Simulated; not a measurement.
# Y2COF MXene monolayer: dipole of the cell against applied field, fitted and tested on a withheld row

System: Y2COF MXene monolayer, 1 F, 2 Y, 1 C and 1 O in the cell. Cell as run: a = 3.538, b = 3.538, c = 23.034 Å, angles 90.0, 90.0, 120.0°, 5 atoms. From the study “Y2COF MXene monolayer in a perpendicular field”.

Method: plane-wave DFT, PBE-D3(BJ), built-in PAW; response to a field along the normal, atoms held. The program's warnings: xc potential rough in thin density. There is no gap over 0.03 eV, with or without the field. For an open d or f shell that can be the fault of a semilocal functional without a Hubbard term. Spin-orbit coupling is left out.

The table, with one value held back:

```csv
applied field (V/Å),dipole of the cell (e·Å)
-0.25,-0.1471
-0.03,-0.0744
0,-0.0644
0.03,-0.0545
0.15,?
0.25,0.0184
```

What dipole of the cell should the row at applied field = 0.15 V/Å hold? Fit a suitable law to the other rows.

**Law.** In a weak field the induced dipole is proportional to the field, so the points should lie on a straight line whose intercept is the permanent dipole. In symbols, p = c0 + c1 F, with dipole of the cell in e·Å.

**Fit.** Least squares on 5 rows: the means are 0 for F and -0.0644 for the value; the sums about the means are Sxx = 0.1268 and Sxy = 0.041972. So c1 = Sxy/Sxx = 0.331009 and c0 = -0.0644 − c1 × 0 = -0.0644.

```csv
applied field (V/Å),computed,fit,computed − fit
-0.25,-0.1471,-0.14715,0.00005
-0.03,-0.0744,-0.07433,-0.00007
0,-0.0644,-0.06440,0.00000
0.03,-0.0545,-0.05447,-0.00003
0.25,0.0184,0.01835,0.00005
```

The slope, 0.331 e Å²/V, is the response of the cell; times 14.40 eV Å it is a polarisability volume α of 4.77 Å³. Over the cell's area of 10.84 Å², 4πα/A = 5.53 Å, which in a slab model is d (1 − 1/ε).

**Prediction.** At applied field = 0.15 V/Å the law predicts -0.01475 e·Å. The computed value is -0.0147 e·Å, within one unit of its last digit of the prediction. The row lies between fitted rows, so this is an interpolation. The miss is of the size of the rounding of the printed values.

Wall times in the study that this comes from, which may hold more runs than are used here (PBE-D3(BJ), spin-polarised, Y2COF, 5 atoms, k-mesh 18×18×1, cutoff 420 eV), all on 4 threads of AMD EPYC 9R14 (Zen 4), shared host:

| run | runs | wall time |
| --- | --- | --- |
| SCF, bands and DOS | 2 | 21 s each |
| SCF and bands | 4 | 14 to 15 s each |

[Logs are printed without paths, hosts, clocks, repeated set-up lines and the standing remarks that a program may print on its own settings, such as how far it seeks lower states.]

[Hosts, paths, dates, database ids (printed as entryN), source tags and the programs' standing remarks are cut or masked in the printed files.]

[Maps of the electrostatic potential energy from the program leave out the sawtooth potential of an applied field or a dipole correction, so their vacuum need not be flat; planar profiles and work functions include it.]
